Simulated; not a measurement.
# HfN/AlN/NbN: conductance against the thickness of the layer, part 6 of 7

Wanted: T(E), the conductance and its decay constant for HfN/AlN/NbN. The lower electrode is HfN rock salt(111), the upper one NbN rock salt(111); the barrier is AlN wurtzite(0001) (whole bilayers). In the first transport cell, after relaxation, the nearest pair of electrode and barrier is N–Al at 2.53 Å, at a slant, at the lower face and Nb–N at 2.09 Å, along the normal, at the upper one. All share a net of side 3.13 Å, which strains the lower electrode by -2.3 %, the upper one by +0.1 % and the barrier by +0.0 %, against typed lattice constants near PBE's. The first steps treat the bulk electrodes alone.

PBE DFT, plane waves, PAW files (the session's first sound run).

So far, transmission at the Fermi level (a spin, zone mean): step 5 (transmission over a wide range of energy) 1.3e-4; step 6 (conductance, atomic planes in the barrier 4, gap between the electrodes 7.01 Å) 0.0255; step 7 (conductance on a fine mesh, 38 atoms) 1.3e-4. Also channels of the lower lead: step 5 1.29; step 7 1.24.

## Step 8: Conductance, atomic planes in the barrier 12, gap between the electrodes 17.02 Å

Level of this step: PBE DFT, plane waves, PAW files; ballistic transmission by layer matching between semi-infinite leads.

System of this step: HfN/AlN/NbN. The cell holds 42 atoms: 21 N, 7 Hf, 6 Al and 8 Nb. Its edges and angles: a = 3.130 Å, b = 3.130 Å, c = 67.543 Å, α = 90.0°, β = 90.0°, γ = 120.0°. Regions: left electrode, 15 atoms (8 N and 7 Hf); barrier, 12 atoms (6 N and 6 Al); right electrode, 15 atoms (8 Nb and 7 N). Vacuum lies along c.

Barrier layers are added or taken out in the middle, and the relaxed faces stay.

Input file input.yaml:

```yaml
crystal:
  lattice:
    - [3.13, 0.0, 0.0]
    - [-1.565, 2.7106595138, 0.0]
    - [0.0, 0.0, 67.5428542786]
  atoms:
    - { symbol: "N", position: [0.66666667, 0.33333333, 0.1036379063] }
    - { symbol: Hf, position: [0.0, 0.0, 0.1235537934] }
    - { symbol: "N", position: [0.33333333, 0.66666667, 0.1434696806] }
    - { symbol: Hf, position: [0.66666667, 0.33333333, 0.1633855677] }
    - { symbol: "N", position: [0.0, 0.0, 0.1833014549] }
    - { symbol: Hf, position: [0.33333333, 0.66666667, 0.203217342] }
    - { symbol: "N", position: [0.66666667, 0.33333333, 0.2231332292] }
    - { symbol: Hf, position: [0.0, 0.0, 0.2430491163] }
    - { symbol: "N", position: [0.33333333, 0.66666667, 0.2629650035] }
    - { symbol: Hf, position: [0.66666667, 0.33333333, 0.2828808906] }
    - { symbol: "N", position: [0.0, 0.0, 0.3027967778] }
    - { symbol: Hf, position: [0.33333333, 0.66666667, 0.322712665] }
    - { symbol: "N", position: [0.66666667, 0.33333333, 0.3426285521] }
    - { symbol: Hf, position: [0.0, 0.0, 0.3625444393] }
    - { symbol: "N", position: [0.33333333, 0.66666667, 0.3799752647] }
    - { symbol: "N", position: [0.66666667, 0.33333333, 0.4156111617] }
    - { symbol: Al, position: [0.0, 0.0, 0.406196035] }
    - { symbol: "N", position: [0.0, 0.0, 0.4529056357] }
    - { symbol: Al, position: [0.66666667, 0.33333333, 0.4436340251] }
    - { symbol: "N", position: [0.66666667, 0.33333333, 0.4901809148] }
    - { symbol: Al, position: [0.0, 0.0, 0.4809326805] }
    - { symbol: "N", position: [0.0, 0.0, 0.5269812557] }
    - { symbol: Al, position: [0.66666667, 0.33333333, 0.5177096451] }
    - { symbol: "N", position: [0.66666667, 0.33333333, 0.5642565348] }
    - { symbol: Al, position: [0.0, 0.0, 0.5550083006] }
    - { symbol: "N", position: [0.0, 0.0, 0.6010568757] }
    - { symbol: Al, position: [0.66666667, 0.33333333, 0.5923447449] }
    - { symbol: Nb, position: [0.0, 0.0, 0.6319534373] }
    - { symbol: "N", position: [0.33333333, 0.66666667, 0.6511478907] }
    - { symbol: Nb, position: [0.66666667, 0.33333333, 0.6700105217] }
    - { symbol: "N", position: [0.0, 0.0, 0.6888731527] }
    - { symbol: Nb, position: [0.33333333, 0.66666667, 0.7077357837] }
    - { symbol: "N", position: [0.66666667, 0.33333333, 0.7265984147] }
    - { symbol: Nb, position: [0.0, 0.0, 0.7454610457] }
    - { symbol: "N", position: [0.33333333, 0.66666667, 0.7643236767] }
    - { symbol: Nb, position: [0.66666667, 0.33333333, 0.7831863077] }
    - { symbol: "N", position: [0.0, 0.0, 0.8020489387] }
    - { symbol: Nb, position: [0.33333333, 0.66666667, 0.8209115697] }
    - { symbol: "N", position: [0.66666667, 0.33333333, 0.8397742007] }
    - { symbol: Nb, position: [0.0, 0.0, 0.8586368317] }
    - { symbol: "N", position: [0.33333333, 0.66666667, 0.8774994627] }
    - { symbol: Nb, position: [0.66666667, 0.33333333, 0.8963620937] }
kpoints:
  mp_grid: { grid: [12, 12, 1] }
scf:
  occupations: { method: fermi_dirac, width: 0.1 }
  max_iter: 150
hamiltonian:
  xc: pbe
output:
  transmission:
    kmesh: [30, 30]
    e_range: [-0.26, 0.27]
    de: 0.0375
    leads: [[6, 8], [34, 36]]
```

Launch:

```
dft run input.yaml --threads 4 --pin off --max-ram 12288MiB --backend cpu --events-out ev --progress --plain --runs-dir out
```

Numbers of over 12 decimals in the logs are rounded to 6 here.

The log of the run:

```text
[...]
Crystal: 42 atoms, lattice volume = 573.058 Å³
Basis set: ecut = 420 eV, 11109 PW (Γ)
Bands: 247, of which v1, the nominal top of the filled ones, is band 205 counted from 1 (204 counted from 0)
Symmetry: 6 space group operations
[...]
k-points: 19 of 144 (time reversal used)
[...]
channels       : 1.240000e0 a spin
[...]
slowest decay  : 0.1590 /Å at (0.3333, 0.3000)
[...]
filled         : 8.5 meV under the level at which it is neutral
    channels       : 1.815556e0 a spin
[...]
slowest decay  : 0.0063 /Å at (0.2667, 0.1667)
  junction   : crystal 0 to crystal 1, 16.26 to 50.23 Å
    transmission   : 1.287892e-5 a spin
[...]
resistance     : 7.9785e1 Ω µm² beyond half of each lead's own
[key lines of the parts left out:]
SCF converged after 14 iterations
Free energy (F): -157805.895093 eV
Fermi energy:    13.354818 eV
```

Elapsed: 5.7 min, on 4 threads of Arm Neoverse V1, shared host; peak memory 4 GiB; 21 min of CPU time.

One spin. Transmission, zone mean against energy, zero at the Fermi level:

| energy (eV) | transmission, zone mean |
| --- | --- |
| -0.260 | 7.1e-6 |
| -0.223 | 6.7e-6 |
| -0.185 | 6.7e-6 |
| -0.147 | 7.2e-6 |
| -0.110 | 8.7e-6 |
| -0.072 | 1.1e-5 |
| -0.035 | 1.3e-5 |
| 0.003 | 1.3e-5 |
| 0.040 | 1.4e-5 |
| 0.077 | 2.0e-5 |
| 0.115 | 2.6e-5 |
| 0.152 | 2.7e-5 |
| 0.190 | 4.0e-5 |
| 0.228 | 4.3e-5 |
| 0.265 | 2.6e-5 |

G = 1.3e10 S/m² (1/G = 79.8 Ω µm²), 0.11 times the step before of this kind. The largest error estimate is 119 %, from the leads' potential steps. In the worse lead the potential repeats within 80 meV, which the program flags as too much for a lead, so G carries that doubt.

## Step 9: Conductance on a fine mesh, atomic planes in the barrier 16, gap between the electrodes 22.02 Å

System of this step: HfN/AlN/NbN. The cell holds 46 atoms: 23 N, 7 Hf, 8 Al and 8 Nb. Cell: a = 3.130 Å, b = 3.130 Å, c = 72.546 Å, α = 90.0°, β = 90.0°, γ = 120.0°. Regions: left electrode, 15 atoms (8 N and 7 Hf); barrier, 16 atoms (8 N and 8 Al); right electrode, 15 atoms (8 Nb and 7 N). Vacuum lies along c.

Barrier layers are added or taken out in the middle, and the relaxed faces stay.

Input file input.yaml:

```yaml
crystal:
  lattice:
    - [3.13, 0.0, 0.0]
    - [-1.565, 2.7106595138, 0.0]
    - [0.0, 0.0, 72.5461330872]
  atoms:
    - { symbol: "N", position: [0.66666667, 0.33333333, 0.0964903256] }
    - { symbol: Hf, position: [0.0, 0.0, 0.1150326766] }
    - { symbol: "N", position: [0.33333333, 0.66666667, 0.1335750276] }
    - { symbol: Hf, position: [0.66666667, 0.33333333, 0.1521173786] }
    - { symbol: "N", position: [0.0, 0.0, 0.1706597296] }
    - { symbol: Hf, position: [0.33333333, 0.66666667, 0.1892020806] }
    - { symbol: "N", position: [0.66666667, 0.33333333, 0.2077444316] }
    - { symbol: Hf, position: [0.0, 0.0, 0.2262867826] }
    - { symbol: "N", position: [0.33333333, 0.66666667, 0.2448291336] }
    - { symbol: Hf, position: [0.66666667, 0.33333333, 0.2633714846] }
    - { symbol: "N", position: [0.0, 0.0, 0.2819138356] }
    - { symbol: Hf, position: [0.33333333, 0.66666667, 0.3004561866] }
    - { symbol: "N", position: [0.66666667, 0.33333333, 0.3189985376] }
    - { symbol: Hf, position: [0.0, 0.0, 0.3375408887] }
    - { symbol: "N", position: [0.33333333, 0.66666667, 0.3537695648] }
    - { symbol: "N", position: [0.66666667, 0.33333333, 0.386947766] }
    - { symbol: Al, position: [0.0, 0.0, 0.378181971] }
    - { symbol: "N", position: [0.0, 0.0, 0.4216701573] }
    - { symbol: Al, position: [0.66666667, 0.33333333, 0.4130379806] }
    - { symbol: "N", position: [0.66666667, 0.33333333, 0.4563746776] }
    - { symbol: Al, position: [0.0, 0.0, 0.447764265] }
    - { symbol: "N", position: [0.0, 0.0, 0.4906370146] }
    - { symbol: Al, position: [0.66666667, 0.33333333, 0.4820048379] }
    - { symbol: "N", position: [0.66666667, 0.33333333, 0.5253415349] }
    - { symbol: Al, position: [0.0, 0.0, 0.5167311223] }
    - { symbol: "N", position: [0.0, 0.0, 0.5596038719] }
    - { symbol: Al, position: [0.66666667, 0.33333333, 0.5509716952] }
    - { symbol: "N", position: [0.66666667, 0.33333333, 0.5943083922] }
    - { symbol: Al, position: [0.0, 0.0, 0.5856979796] }
    - { symbol: "N", position: [0.0, 0.0, 0.6285707292] }
    - { symbol: Al, position: [0.66666667, 0.33333333, 0.6204594467] }
    - { symbol: Nb, position: [0.0, 0.0, 0.6573364521] }
    - { symbol: "N", position: [0.33333333, 0.66666667, 0.6752071244] }
    - { symbol: Nb, position: [0.66666667, 0.33333333, 0.692768859] }
    - { symbol: "N", position: [0.0, 0.0, 0.7103305936] }
    - { symbol: Nb, position: [0.33333333, 0.66666667, 0.7278923282] }
    - { symbol: "N", position: [0.66666667, 0.33333333, 0.7454540628] }
    - { symbol: Nb, position: [0.0, 0.0, 0.7630157975] }
    - { symbol: "N", position: [0.33333333, 0.66666667, 0.7805775321] }
    - { symbol: Nb, position: [0.66666667, 0.33333333, 0.7981392667] }
    - { symbol: "N", position: [0.0, 0.0, 0.8157010013] }
    - { symbol: Nb, position: [0.33333333, 0.66666667, 0.833262736] }
    - { symbol: "N", position: [0.66666667, 0.33333333, 0.8508244706] }
    - { symbol: Nb, position: [0.0, 0.0, 0.8683862052] }
    - { symbol: "N", position: [0.33333333, 0.66666667, 0.8859479398] }
    - { symbol: Nb, position: [0.66666667, 0.33333333, 0.9035096744] }
kpoints:
  mp_grid: { grid: [12, 12, 1] }
scf:
  occupations: { method: fermi_dirac, width: 0.1 }
  max_iter: 150
hamiltonian:
  xc: pbe
output:
  transmission:
    kmesh: [30, 30]
    e_range: [-0.26, 0.27]
    de: 0.0375
    leads: [[6, 8], [38, 40]]
```

The log of the run:

```text
[...]
Crystal: 46 atoms, lattice volume = 615.508 Å³
Basis set: ecut = 420 eV, 11931 PW (Γ)
Bands: 259, of which v1, the nominal top of the filled ones, is band 213 counted from 1 (212 counted from 0)
Symmetry: 6 space group operations
[...]
k-points: 19 of 144 (time reversal used)
[...]
channels       : 1.240000e0 a spin
[...]
slowest decay  : 0.1590 /Å at (0.3333, 0.3000)
[...]
filled         : 9.0 meV under the level at which it is neutral
    channels       : 1.815556e0 a spin
[...]
slowest decay  : 0.0063 /Å at (0.2667, 0.1667)
  junction   : crystal 0 to crystal 1, 16.26 to 55.48 Å
    transmission   : 1.833213e-7 a spin
[...]
resistance     : 5.5463e3 Ω µm² beyond half of each lead's own
[key lines of the parts left out:]
SCF converged after 13 iterations
Free energy (F): -159654.381961 eV
Fermi energy:    13.022192 eV
```

The job ended after 6.7 min (4 threads; peak memory 4.4 GiB; 25 min of CPU time).

One spin. The transmission, zone mean by energy, zero at the Fermi level:

| energy (eV) | transmission, zone mean |
| --- | --- |
| -0.260 | 7.0e-8 |
| -0.223 | 6.5e-8 |
| -0.185 | 7.1e-8 |
| -0.147 | 8.7e-8 |
| -0.110 | 1.1e-7 |
| -0.072 | 1.5e-7 |
| -0.035 | 1.8e-7 |
| 0.003 | 1.8e-7 |
| 0.040 | 2.0e-7 |
| 0.077 | 3.3e-7 |
| 0.115 | 4.4e-7 |
| 0.152 | 4.5e-7 |
| 0.190 | 7.0e-7 |
| 0.228 | 7.5e-7 |
| 0.265 | 4.1e-7 |

G = 1.8e8 S/m² (1/G = 5546 Ω µm²), 0.014 times the step before of this kind. The largest error estimate is 135 %, from the leads' potential steps. In the worse lead the potential repeats within 80 meV, which the program flags as too much for a lead, so G carries that doubt.

## Step 10: Side by side

Times are for 4 threads of Arm Neoverse V1, shared host. The series side by side:

| no. | gap between the electrodes (Å) | junction conductance (S/m²) | resistance-area product beyond the leads (Ω um²) | time | memory (GiB) |
| --- | --- | --- | --- | --- | --- |
| 1 | 7.01 | 2.37e13 | 0.04150 | 4.3 min | 3.2 |
| 2 | 12.02 | 1.16e11 | 8.586 | 4.9 min | 3.6 |
| 3 | 17.02 | 1.25e10 | 79.78 | 5.7 min | 4.0 |
| 4 | 22.02 | 1.80e8 | 5546 | 6.7 min | 4.4 |

The runs together. Table of transmission, zone mean by energy, zero at the Fermi level:

| energy (eV) | 7.01 | 12.02 | 17.02 | 22.02 |
| --- | --- | --- | --- | --- |
| -0.260 | 0.0180 | 1.5e-4 | 7.1e-6 | 7.0e-8 |
| -0.223 | 0.0175 | 1.5e-4 | 6.7e-6 | 6.5e-8 |
| -0.185 | 0.0175 | 1.5e-4 | 6.7e-6 | 7.1e-8 |
| -0.147 | 0.0182 | 1.4e-4 | 7.2e-6 | 8.7e-8 |
| -0.110 | 0.0204 | 1.5e-4 | 8.7e-6 | 1.1e-7 |
| -0.072 | 0.0232 | 1.4e-4 | 1.1e-5 | 1.5e-7 |
| -0.035 | 0.0254 | 1.3e-4 | 1.3e-5 | 1.8e-7 |
| 0.003 | 0.0255 | 1.3e-4 | 1.3e-5 | 1.8e-7 |
| 0.040 | 0.0255 | 1.2e-4 | 1.4e-5 | 2.0e-7 |
| 0.077 | 0.0310 | 1.2e-4 | 2.0e-5 | 3.3e-7 |
| 0.115 | 0.0383 | 1.2e-4 | 2.6e-5 | 4.4e-7 |
| 0.152 | 0.0372 | 1.2e-4 | 2.7e-5 | 4.5e-7 |
| 0.190 | 0.0453 | 1.4e-4 | 4.0e-5 | 7.0e-7 |
| 0.228 | 0.0455 | 1.5e-4 | 4.3e-5 | 7.5e-7 |
| 0.265 | 0.0361 | 1.2e-4 | 2.6e-5 | 4.1e-7 |

## Step 11: Decay with thickness

This step: Fit of the logarithm of the conductance against the barrier's thickness, from PBE DFT, plane waves, PAW files.

No new run: the logarithm is fitted against the thickness.

This step gave:

```
decay constant of the conductance : 0.75 Å⁻¹
r.m.s. misfit of ln G             : 0.63
```

From the end points alone, β = ln(2.37e+13 / 1.8e+08) / 15.01 Å = 11.79 / 15.01 Å = 0.79 Å⁻¹. One end point carries an error estimate of 135 %; a factor of 2.4 on it would move β by 0.06 Å⁻¹.

(Part 6 of 7 ends here.)

[Logs are printed without paths, hosts, clocks, repeated set-up lines and the standing remarks that a program may print on its own settings, such as how far it seeks lower states.]

[Hosts, paths, dates, database ids (printed as entryN), source tags and the programs' standing remarks are cut or masked in the printed files.]
